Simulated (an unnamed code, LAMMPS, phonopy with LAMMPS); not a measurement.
**MgAl4 (I4/mmm): what fitted potentials make of the phonons**

Aim: how well do published interatomic potentials give the phonons of MgAl4 (I4/mmm)?

Main program and level: unnamed code; DFT LDA, scalar-relativistic, plane waves, PAW (first level).

The structure was built from a prototype and need not be the compound's stable phase.

### 1. The starting structure

Symmetry: I4/mmm, No. 139, tetragonal system. The conventional cell has a = 3.996 Å, b = 3.996 Å, c = 9.676 Å, α = 90.00°, β = 90.00°, γ = 90.00°. Nearest to Mg lie 16 Al at 3.05 to 3.14 Å. Al has 5 Al at 2.32 to 2.36 Å and 4 Mg at 3.05 Å nearest. Nearest to Al lie 8 Al at 2.36 to 2.83 Å and 4 Mg at 3.14 Å. Farther neighbours are not listed.

### 2. A first look

A cheap run with smearing and empty bands tells whether the crystal has a gap, which sets the smearing width and the k meshes later on.

input.yaml reads:

```yaml
crystal:
  lattice:
    - [-1.99811, 1.99811, 4.83776]
    - [1.99811, -1.99811, 4.83776]
    - [1.99811, 1.99811, -4.83776]
  atoms:
    - { symbol: Mg, position: [0.0, 0.0, 0.0] }
    - { symbol: Al, position: [0.38, 0.38, 0.0] }
    - { symbol: Al, position: [0.62, 0.62, 0.0] }
    - { symbol: Al, position: [0.75, 0.25, 0.5] }
    - { symbol: Al, position: [0.25, 0.75, 0.5] }
kpoints:
  mp_grid: { grid: [6, 6, 6] }
hamiltonian:
  xc: lda
scf:
  occupations: { method: gaussian, width: 0.1 }
output:
  forces: true
  stress: true
  eigenvalues: true
```

Run with:

```sh
dft run input.yaml --threads 2 --pin off --max-ram 5120MiB --backend cpu --events-out ev --progress --plain --runs-dir out
```

Numbers of over 12 decimals in the logs are rounded to 6 here.

What it wrote:

```text
Engine: dft, aarch64-unknown-linux-gnu
Pseudopotentials: kind: paw
Pseudopotential: Mg, paw, valence charge 10, recommended cutoff 420 eV (normal), Mg.paw
Pseudopotential: Al, paw, valence charge 3, recommended cutoff 420 eV (normal), Al.paw
Functional definition: SPW92
  exchange = slater_x
  correlation = pw_c
Crystal: 5 atoms, lattice volume = 77.258 Å³
Basis set: ecut = 420 eV, 1509 PW (Γ)
Bands: 16, of which v1, the nominal top of the filled ones, is band 11 counted from 1 (10 counted from 0)
Symmetry: 16 space group operations
Space group: I4/mmm (ITA 139), of the structure as read, at distance tolerance 4.3e-5 Å
k-points: 30 of 216
Non-local potential: Mg, projectors of the file, l = 0: 3, l = 1: 2, l = 2: 1
Non-local potential: Al, projectors of the file, l = 0: 2, l = 1: 2, l = 2: 1
PAW form: soft (Blöchl's): semilocal exchange-correlation on the pseudo side does not see the compensation charge
[...]
--- Forces (eV/Å), atoms counted from 1 ---
  atom   1  Mg     0.00000000    -0.00000000     0.00000000
  atom   2  Al    -0.00000000    -0.00000000     2.11676874
  atom   3  Al     0.00000000     0.00000000    -2.11676874
  atom   4  Al    -0.00000000    -0.00000000     0.00000000
  atom   5  Al    -0.00000000    -0.00000000     0.00000000
  max |Σ_I F_I| component: 1.21e-17 eV/Å
--- Stress (GPa, compression-positive) ---
       21.637003       0.000000      -0.000000
        0.000000      21.637003       0.000000
        0.000000       0.000000      34.781579
  P = ⅓ Tr σ = 26.0185 GPa (260.185 kbar)
--- Band table (eV; the first three rows and the last of 30) ---
  k-point 0: bands = [... 7 lower, 5.7874, 5.7874, 7.6801, 8.0039, 8.2091, 8.2091, 9.1921, 10.5400, ... 1 higher]
  k-point 1: bands = [... 7 lower, 4.2772, 4.6705, 6.3488, 6.7290, 9.5992, 10.0497, 10.3284, 11.8586, ... 1 higher]
  k-point 2: bands = [... 7 lower, 4.1059, 4.9746, 5.2287, 5.5428, 7.0567, 11.2103, 11.6046, 13.9414, ... 1 higher]
  k-point 29: bands = [... 7 lower, 5.2580, 7.0413, 7.0561, 9.1440, 10.7786, 10.7786, 11.3323, 11.5255, ... 1 higher]
[key lines of the parts left out:]
SCF converged after 6 iterations
Free energy (F): -3950.619885 eV
Fermi energy:    8.327916 eV
```

Elapsed: 1.6 s, on 2 threads of Arm Neoverse V2, shared host; peak memory 0.32 GiB.

Worked out from the results:

| Property | Result |
| --- | --- |
| pressure | 26.02 GPa |
| volume per atom | 15.45 Å³ |
| gap on the k-mesh | 0 eV |

No gap opens on this mesh, so smearing is kept; the start stands at 26 GPa.

### 3. Rough relaxation

The start is far from rest, so a first relaxation with loose thresholds takes it most of the way.

Changes to input.yaml since step 2:

```diff
@@ -12,3 +12,3 @@
 kpoints:
-  mp_grid: { grid: [6, 6, 6] }
+  mp_grid: { grid: [8, 8, 8] }
 hamiltonian:
@@ -21 +21,6 @@
   eigenvalues: true
+relax:
+  adjacent_minimum: "off"
+  f_tol: 0.05
+  max_steps: 80
+  cell: { stress_tol: 0.5 }
```

What it wrote:

```text
[...]
Crystal: 5 atoms, lattice volume = 77.258 Å³
Basis set: ecut = 420 eV, 1509 PW (Γ)
Bands: 16, of which v1, the nominal top of the filled ones, is band 11 counted from 1 (10 counted from 0)
Symmetry: 16 space group operations
[...]
k-points: 59 of 512
[...]
SCF iter   1: F=—  HF=-3950.610914 eV  |F-HF|=—  |Δ(HF+E_count)|=         —  Δρ=4.91e-3  dr2=1.79e-2  ethr=1.77e-3  ⟨swp⟩=6.7  Hψ=5852  notcnv=0
[...]
SCF iter   6: F=-3950.603051 eV  HF=-3950.603051 eV  |F-HF|=8.16e-10  |Δ(HF+E_count)|=   4.38e-8  Δρ=2.35e-6  dr2=4.05e-9  ethr=4.55e-10  ⟨swp⟩=6.9  Hψ=4363  notcnv=0
SCF 1 converged in 6 iterations: F = -3950.603051 eV  dr2 = 4.05e-9
[...]
k-point 0: bands = [... 7 lower, 4.6678, 4.6678, 6.0404, 6.4270, 6.4270, 6.6253, 7.6595, 7.9449, ... 1 higher]
  k-point 1: bands = [... 7 lower, 3.4251, 3.7553, 5.2009, 5.2480, 7.7417, 8.0943, 9.1200, 9.3172, ... 1 higher]
  k-point 2: bands = [... 7 lower, 2.1574, 3.0919, 3.9850, 4.0197, 6.3880, 9.9300, 10.1595, 10.3251, ... 1 higher]
  k-point 58: bands = [... 7 lower, 4.2703, 5.1208, 5.5776, 6.2425, 7.1190, 8.5006, 8.5006, 9.0618, ... 1 higher]
--- Relaxed structure (8 steps of the walk, 8 accepted, 2 SCFs on fresh bases) ---
  F+E_penalty+E_count = -3952.53050506 eV   max|allowed force component| = 1.759e-3 eV/Å   (the final SCF, on the basis selected at the relaxed cell)
  cell:  # Å, volume = 96.1401 Å³
    - [-2.052078, 2.052078, 5.707643]
    - [2.052078, -2.052078, 5.707643]
    - [2.052078, 2.052078, -5.707643]
  atoms:
    - { symbol: Mg, position: [8.762796199932039e-19, 8.762796199932039e-19, 0] }
    - { symbol: Al, position: [0.392080, 0.392080, 0] }
    - { symbol: Al, position: [0.607920, 0.607920, 0] }
    - { symbol: Al, position: [0.750000, 0.25, 0.5] }
    - { symbol: Al, position: [0.25, 0.750000, 0.5] }
[key lines of the parts left out:]
SCF converged after 2 iterations
Free energy (F): -3952.530505 eV
Fermi energy:    6.405855 eV
P = ⅓ Tr σ = -0.0034 GPa (-0.034 kbar)
```

Wall time 21 s (2 threads); peak memory 0.4 GiB; 41 s of CPU time.

The steps of the relaxation:

```tsv
step	energy less that of the first step (eV)	largest force component (eV/Å)	pressure (GPa)	volume (Å³)
1	0.0000	2.2138	25.86	77.26
2	-1.0979	1.1461	13.82	84.06
3	-1.6458	0.2106	6.74	89.20
4	-1.8634	0.0973	2.11	93.33
5	-1.8894	0.0760	0.36	95.27
6	-1.8906	0.0000	-0.02	95.74
7*	-1.9264	0.0113	0.34	95.74
8	-1.9273	0.0042	-0.01	96.18
9	-1.9273	0.0017	0.00	96.14
10*	-1.9275	0.0018	0.00	96.14
```

Relaxation steps marked * repeat the geometry before them on a plane-wave basis chosen anew for their cell, so energy and pressure can jump there.

The run keeps the 16 symmetry operations that it works with, so distortions that break them were not tested.

```tsv
cell as run	before	after	change
a (Å)	5.603	6.403	+14.3 %
b (Å)	5.603	6.403	+14.3 %
c (Å)	5.603	6.403	+14.3 %
α (°)	138.21	142.62	+3.2 %
β (°)	138.21	142.62	+3.2 %
γ (°)	60.58	53.90	-11.0 %
volume (Å³/atom)	15.45	19.23	+24.4 %
```

The atoms that moved most (Å, as changes of fractional coordinates times the final cell):

```tsv
atom	dx	dy	dz	length
Al3	0.000	0.000	-0.138	0.138
Al2	0.000	0.000	0.138	0.138
```

The relaxed structure:

```cif
data_structure
_symmetry_space_group_name_H-M 'P 1'
_symmetry_Int_Tables_number 1
_cell_length_a 6.4031
_cell_length_b 6.4031
_cell_length_c 6.4031
_cell_angle_alpha 142.616
_cell_angle_beta 142.616
_cell_angle_gamma 53.903
_cell_volume 96.14
loop_
_atom_site_label
_atom_site_type_symbol
_atom_site_fract_x
_atom_site_fract_y
_atom_site_fract_z
_atom_site_occupancy
Mg1 Mg 0.00000 0.00000 0.00000 1
Al2 Al 0.39208 0.39208 0.00000 1
Al3 Al 0.60792 0.60792 0.00000 1
Al4 Al 0.75000 0.25000 0.50000 1
Al5 Al 0.25000 0.75000 0.50000 1
```

Numbers from this step:

```
pressure        : -0.003392 GPa
volume per atom : 19.23 Å³
```

### 4. Relaxation

Harmonic phonons need atoms free of forces, and the cell at zero pressure is wanted, so the reference level first brings cell and atoms to rest.

input.yaml reads:

```yaml
crystal:
  lattice:
    - [-2.0520783811, 2.0520783811, 5.7076427403]
    - [2.0520783811, -2.0520783811, 5.7076427403]
    - [2.0520783811, 2.0520783811, -5.7076427403]
  atoms:
    - { symbol: Mg, position: [0.0, 0.0, 0.0] }
    - { symbol: Al, position: [0.392080319, 0.392080319, 0.0] }
    - { symbol: Al, position: [0.607919681, 0.607919681, 0.0] }
    - { symbol: Al, position: [0.75, 0.25, 0.5] }
    - { symbol: Al, position: [0.25, 0.75, 0.5] }
kpoints:
  mp_grid: { grid: [10, 10, 10] }
hamiltonian:
  xc: lda
scf:
  occupations: { method: gaussian, width: 0.1 }
output:
  forces: true
  stress: true
  eigenvalues: true
relax:
  adjacent_minimum: "off"
  f_tol: 0.005
  max_steps: 80
  cell: { stress_tol: 0.05 }
```

What it wrote:

```text
basis.fft_grid_basis auto: the FFT boxes are laid along the combinations [[1, 0, 1], [0, 1, 1], [0, 0, 1]] of the cell's own vectors, 4.104, 4.104 and 6.403 Å long. The dense box has 30×30×45 points. Along the cell's own vectors, as sized, it would have 45×45×45, 2.25 times as many. Of the 16 symmetry operations that the crystal satisfies within crystal.symmetry.tolerance (time reversal apart; of a slab, those that k [...]
[...]
Crystal: 5 atoms, lattice volume = 96.140 Å³
Basis set: ecut = 420 eV, 1895 PW (Γ), FFT grids on a1+a3, a2+a3, a3
Bands: 16, of which v1, the nominal top of the filled ones, is band 11 counted from 1 (10 counted from 0)
Symmetry: 16 space group operations
[...]
k-points: 102 of 1000
[...]
SCF iter   1: F=—  HF=-3952.511107 eV  |F-HF|=—  |Δ(HF+E_count)|=         —  Δρ=4.12e-3  dr2=1.26e-2  ethr=1.77e-3  ⟨swp⟩=6.3  Hψ=9757  notcnv=0
[...]
SCF iter   6: F=-3952.505098 eV  HF=-3952.505098 eV  |F-HF|=1.49e-9  |Δ(HF+E_count)|=   6.89e-8  Δρ=2.47e-6  dr2=5.74e-9  ethr=4.55e-10  ⟨swp⟩=6.4  Hψ=7407  notcnv=0
SCF 1 converged in 6 iterations: F = -3952.505098 eV  dr2 = 5.74e-9
[...]
relax step   1: F+E_penalty+E_count = -3952.50509831 eV  Δ(F+E_penalty+E_count) = +0.000e0 eV  max|allowed force component| = 1.569e-2 eV/Å  Δτ_max = 0.0000 Å  P = -0.054 GPa  Ω = 96.140 Å³  (6 SCF iters, dr2 threshold 1.00e-7 eV, accepted)
[...]
relax step   2: F+E_penalty+E_count = -3952.50715865 eV  Δ(F+E_penalty+E_count) = -2.060e-3 eV  max|allowed force component| = 1.087e-2 eV/Å  Δτ_max = 0.0044 Å  P = +0.017 GPa  Ω = 95.867 Å³  energy of the carried Pulay correction = +7.137e-5 eV  (4 SCF iters, dr2 threshold 4.42e-7 eV, accepted)
[...]
relax step   4: F+E_penalty+E_count = -3952.50842252 eV  Δ(F+E_penalty+E_count) = +1.724e-5 eV  max|allowed force component| = 5.011e-2 eV/Å  Δτ_max = 0.0003 Å  P = +0.172 GPa  Ω = 95.252 Å³  energy of the carried Pulay correction = +2.328e-4 eV  (5 SCF iters, dr2 threshold 6.55e-8 eV, rejected (line search))
[...]
relax step   6: F+E_penalty+E_count = -3952.50870391 eV  Δ(F+E_penalty+E_count) = +3.602e-7 eV  max|allowed force component| = 6.709e-4 eV/Å  Δτ_max = 0.0003 Å  P = -0.002 GPa  Ω = 95.563 Å³  energy of the carried Pulay correction = +1.510e-4 eV  (3 SCF iters, dr2 threshold 1.57e-9 eV, accepted)
[...]
relax step   7: F+E_penalty+E_count = -3952.50860420 eV  Δ(F+E_penalty+E_count) = +9.971e-5 eV  max|allowed force component| = 8.272e-4 eV/Å  Δτ_max = 0.0000 Å  P = -0.005 GPa  Ω = 95.563 Å³  stress off target by 8.06e-3 GPa  SCF on the basis re-selected at this cell (its energy is not comparable with the rows above)  (3 SCF iters)
basis re-selected at this cell: Δ(F+E_penalty+E_count) = +9.971e-5 eV, ΔP = -0.003 GPa vs the last step (what re-selecting the basis moved, of the pressure what is left beyond the Pulay correction that the steps carried, after the strain that the cell walked since its last selection, with what the two solves' SCF thresholds leave and, on support functions, any second-order correction that the steps lacked; it is no m [...]
SCF converged after 3 iterations
Free energy (F): -3952.508604 eV
[...]
Internal energy: -3952.497159 eV  (E = F + TS)
E sigma→0 (E₀):  -3952.502882 eV
Entropy (-TS):   -0.011445 eV (-2.289 meV/atom)
Fermi energy:    6.456829 eV
[...]
--- Forces (eV/Å), atoms counted from 1 ---
  atom   1  Mg     0.00000000    -0.00000000     0.00000000
  atom   2  Al     0.00000000     0.00000000     0.00082723
  atom   3  Al    -0.00000000     0.00000000    -0.00082723
  atom   4  Al     0.00000000     0.00000000     0.00000000
  atom   5  Al    -0.00000000    -0.00000000    -0.00000000
  max |Σ_I F_I| component: 1.73e-18 eV/Å
--- Stress (GPa, compression-positive) ---
       -0.008061      -0.000000      -0.000000
       -0.000000      -0.008061      -0.000000
       -0.000000      -0.000000       0.002535
  P = ⅓ Tr σ = -0.0045 GPa (-0.045 kbar)
--- Band table (eV; the first three rows and the last of 102) ---
  k-point 0: bands = [... 7 lower, 4.8049, 4.8049, 6.2550, 6.5593, 6.5593, 6.7679, 7.7998, 8.1447, ... 1 higher]
  k-point 1: bands = [... 7 lower, 3.8576, 4.0927, 5.5969, 5.6635, 7.5003, 7.8335, 9.0477, 9.2258, ... 1 higher]
  k-point 2: bands = [... 7 lower, 2.7270, 3.2771, 4.5008, 4.5501, 7.6871, 9.5029, 9.7216, 10.5018, ... 1 higher]
  k-point 101: bands = [... 7 lower, 4.4281, 4.9926, 5.7978, 6.4101, 6.8634, 8.5939, 8.5939, 9.0787, ... 1 higher]
--- Relaxed structure (6 steps of the walk, 5 accepted, 1 SCFs on fresh bases) ---
[...]
cell:  # Å, volume = 95.5630 Å³
    - [-2.031455, 2.031455, 5.789155]
    - [2.031455, -2.031455, 5.789155]
    - [2.031455, 2.031455, -5.789155]
  atoms:
    - { symbol: Mg, position: [0, 0, 0] }
    - { symbol: Al, position: [0.393151, 0.393151, 0] }
    - { symbol: Al, position: [0.606849, 0.606849, 0] }
    - { symbol: Al, position: [0.750000, 0.25, 0.500000] }
    - { symbol: Al, position: [0.25, 0.750000, 0.500000] }
```

It took 25 s on 2 threads; peak memory 0.43 GiB.

Step by step:

```tsv
step	energy less that of the first step (eV)	largest force component (eV/Å)	pressure (GPa)	volume (Å³)
1	0.0000	0.0157	-0.05	96.14
2	-0.0021	0.0109	0.02	95.87
3	-0.0033	0.0168	-0.11	95.82
4	-0.0033	0.0501	0.17	95.25
5	-0.0036	0.0050	0.00	95.56
6	-0.0036	0.0007	0.00	95.56
7*	-0.0035	0.0008	0.00	95.56
```

Relaxation steps marked * repeat the geometry before them on a plane-wave basis chosen anew for their cell, so energy and pressure can jump there. Relaxation step 4 was tried and not accepted.

Forces are held to the 16 operations that the run works with; a distortion that breaks them can't arise in this run.

```tsv
conventional cell, symmetrised	before	after	change
a (Å)	4.104	4.063	-1.0 %
b (Å)	4.104	4.063	-1.0 %
c (Å)	11.415	11.578	+1.4 %
volume (Å³/atom)	19.23	19.11	-0.6 %
```

The atoms that moved most (Å, as changes of fractional coordinates times the final cell):

```tsv
atom	dx	dy	dz	length
Al2	0.000	0.000	0.012	0.012
Al3	0.000	0.000	-0.012	0.012
```

Final coordinates:

```cif
data_structure
_symmetry_space_group_name_H-M 'P 1'
_symmetry_Int_Tables_number 1
_cell_length_a 6.4628
_cell_length_b 6.4628
_cell_length_c 6.4628
_cell_angle_alpha 143.359
_cell_angle_beta 143.359
_cell_angle_gamma 52.787
_cell_volume 95.56
loop_
_atom_site_label
_atom_site_type_symbol
_atom_site_fract_x
_atom_site_fract_y
_atom_site_fract_z
_atom_site_occupancy
Mg1 Mg 0.00000 0.00000 0.00000 1
Al2 Al 0.39315 0.39315 0.00000 1
Al3 Al 0.60685 0.60685 0.00000 1
Al4 Al 0.75000 0.25000 0.50000 1
Al5 Al 0.25000 0.75000 0.50000 1
```

Worked out from the results:

```
pressure        : -0.004529 GPa
volume per atom : 19.11 Å³
```

### 5. Tight relaxation

Linear response wants forces and stress near zero, so the relaxation is tightened. Mesh or smearing change with it, which can move the cell a little.

input.yaml reads:

```yaml
crystal:
  lattice:
    - [-2.0314553973, 2.0314553973, 5.7891548785]
    - [2.0314553973, -2.0314553973, 5.7891548785]
    - [2.0314553973, 2.0314553973, -5.7891548785]
  atoms:
    - { symbol: Mg, position: [0.0, 0.0, 0.0] }
    - { symbol: Al, position: [0.3931509759, 0.3931509759, 0.0] }
    - { symbol: Al, position: [0.6068490241, 0.6068490241, 0.0] }
    - { symbol: Al, position: [0.75, 0.25, 0.5] }
    - { symbol: Al, position: [0.25, 0.75, 0.5] }
kpoints:
  mp_grid: { grid: [12, 12, 12] }
hamiltonian:
  xc: lda
scf:
  occupations: { method: methfessel_paxton, width: 0.15 }
output:
  forces: true
  stress: true
  eigenvalues: true
relax:
  adjacent_minimum: "off"
  f_tol: 0.001
  max_steps: 60
  cell: { stress_tol: 0.01 }
```

What it wrote:

```text
[...]
Crystal: 5 atoms, lattice volume = 95.563 Å³
Basis set: ecut = 420 eV, 1871 PW (Γ), FFT grids on a1+a3, a2+a3, a3
Bands: 16, of which v1, the nominal top of the filled ones, is band 11 counted from 1 (10 counted from 0)
Symmetry: 16 space group operations
[...]
k-points: 163 of 1728
[...]
SCF iter   1: F=—  HF=-3952.516090 eV  |F-HF|=—  |Δ(HF+E_count)|=         —  Δρ=4.09e-3  dr2=1.23e-2  ethr=1.77e-3  ⟨swp⟩=6.1  Hψ=15326  notcnv=0
[...]
SCF iter   6: F=-3952.510111 eV  HF=-3952.510111 eV  |F-HF|=9.96e-9  |Δ(HF+E_count)|=   5.31e-7  S|Δr|=    0.00e0  Δρ=4.49e-6  dr2=1.84e-8  ethr=4.55e-10  ⟨swp⟩=6.6  Hψ=12982  notcnv=0
SCF 1 converged in 6 iterations: F = -3952.510111 eV  dr2 = 1.84e-8
[...]
relax step   1: F+E_penalty+E_count = -3952.51011057 eV  Δ(F+E_penalty+E_count) = +0.000e0 eV  max|allowed force component| = 1.544e-2 eV/Å  Δτ_max = 0.0000 Å  P = -0.014 GPa  Ω = 95.563 Å³  (6 SCF iters, dr2 threshold 1.00e-7 eV, accepted)
[...]
relax step   2: F+E_penalty+E_count = -3952.51017465 eV  Δ(F+E_penalty+E_count) = -6.408e-5 eV  max|allowed force component| = 2.286e-3 eV/Å  Δτ_max = 0.0012 Å  P = +0.000 GPa  Ω = 95.516 Å³  energy of the carried Pulay correction = +1.226e-5 eV  (4 SCF iters, dr2 threshold 1.49e-8 eV, accepted)
[...]
relax step   5: F+E_penalty+E_count = -3952.51017377 eV  Δ(F+E_penalty+E_count) = +2.483e-5 eV  max|allowed force component| = 3.003e-4 eV/Å  Δτ_max = 0.0000 Å  P = -0.000 GPa  Ω = 95.490 Å³  stress off target by 1.54e-3 GPa  SCF on the basis re-selected at this cell (its energy is not comparable with the rows above)  (4 SCF iters)
[...]
SCF converged after 4 iterations
Stability not checked: this state was not tested for a lower state beside it, because cold or Methfessel-Paxton smearing, or corrected tetrahedra, fill the levels in a way that the test cannot read (fill_not_monotonic; see scf.lower_state_search)
Free energy (F): -3952.510174 eV
[...]
Internal energy: -3952.510572 eV  (E = F + TS)
E sigma→0 (E₀):  -3952.510273 eV
Entropy (-TS):   0.000398 eV (0.080 meV/atom)
Fermi energy:    6.487724 eV
[...]
--- Forces (eV/Å), atoms counted from 1 ---
  atom   1  Mg     0.00000000     0.00000000     0.00000000
  atom   2  Al    -0.00000000     0.00000000    -0.00030029
  atom   3  Al     0.00000000     0.00000000     0.00030029
  atom   4  Al     0.00000000    -0.00000000     0.00000000
  atom   5  Al     0.00000000    -0.00000000     0.00000000
  max |Σ_I F_I| component: 9.54e-18 eV/Å
--- Stress (GPa, compression-positive) ---
        0.000392      -0.000000       0.000000
       -0.000000       0.000392       0.000000
        0.000000       0.000000      -0.001538
  P = ⅓ Tr σ = -0.0003 GPa (-0.003 kbar)
--- Band table (eV; the first three rows and the last of 163) ---
  k-point 0: bands = [... 7 lower, 4.8215, 4.8215, 6.2784, 6.5741, 6.5741, 6.7849, 7.8149, 8.1680, ... 1 higher]
  k-point 1: bands = [... 7 lower, 4.0787, 4.2700, 5.8114, 5.8776, 7.2287, 7.5813, 8.7777, 9.0111, ... 1 higher]
  k-point 2: bands = [... 7 lower, 3.0908, 3.5065, 4.8474, 4.9077, 8.5031, 8.8303, 9.0906, 10.2831, ... 1 higher]
  k-point 162: bands = [... 7 lower, 4.4465, 4.9794, 5.8217, 6.4299, 6.8388, 8.6046, 8.6046, 9.0829, ... 1 higher]
--- Relaxed structure (4 steps of the walk, 4 accepted, 1 SCFs on fresh bases) ---
[...]
cell:  # Å, volume = 95.4899 Å³
    - [-2.029206, 2.029206, 5.797559]
    - [2.029206, -2.029206, 5.797559]
    - [2.029206, 2.029206, -5.797559]
  atoms:
    - { symbol: Mg, position: [0, 0, 0] }
    - { symbol: Al, position: [0.393322, 0.393322, 0] }
    - { symbol: Al, position: [0.606678, 0.606678, 0] }
    - { symbol: Al, position: [0.75, 0.250000, 0.5] }
    - { symbol: Al, position: [0.250000, 0.75, 0.5] }
```

Wall time 27 s (2 threads); peak memory 0.5 GiB.

The steps of the relaxation:

```tsv
step	energy less that of the first step (eV)	largest force component (eV/Å)	pressure (GPa)	volume (Å³)
1	0.0000	0.0154	-0.01	95.56
2	-0.0001	0.0023	0.00	95.52
3	-0.0001	0.0013	0.00	95.49
4	-0.0001	0.0003	0.00	95.49
5*	-0.0001	0.0003	0.00	95.49
```

Relaxation steps marked * repeat the geometry before them on a plane-wave basis chosen anew for their cell, so energy and pressure can jump there.

The run keeps the 16 symmetry operations that it works with, so distortions that break them were not tested.

```tsv
conventional cell, symmetrised	before	after	change
a (Å)	4.063	4.058	-0.1 %
b (Å)	4.063	4.058	-0.1 %
c (Å)	11.578	11.595	+0.1 %
volume (Å³/atom)	19.11	19.10	-0.1 %
```

Final coordinates:

```xyz
5
Lattice="-2.0292 2.0292 5.7976 2.0292 -2.0292 5.7976 2.0292 2.0292 -5.7976" Properties=species:S:1:pos:R:3 pbc="T T T"
Mg    0.0000    0.0000    0.0000
Al    0.0000    0.0000    4.5606
Al    0.0000    0.0000    7.0345
Al    0.0000    2.0292    2.8988
Al    2.0292    0.0000    2.8988
```

Worked out from the results:

| Property | Result |
| --- | --- |
| pressure | -2.51e-4 GPa |
| volume per atom | 19.10 Å³ |

The pressure is down to 2.5e-4 GPa, small enough for phonons.

(Part 1 of 3 ends here.)

[Host names and launcher messages were left out of these logs when they were recorded.]

[Logs are printed without paths, hosts, clocks, repeated set-up lines and the standing remarks that a program may print on its own settings, such as how far it seeks lower states.]

[Hosts, paths, dates, database ids (printed as entryN), source tags and the programs' standing remarks are cut or masked in the printed files.]
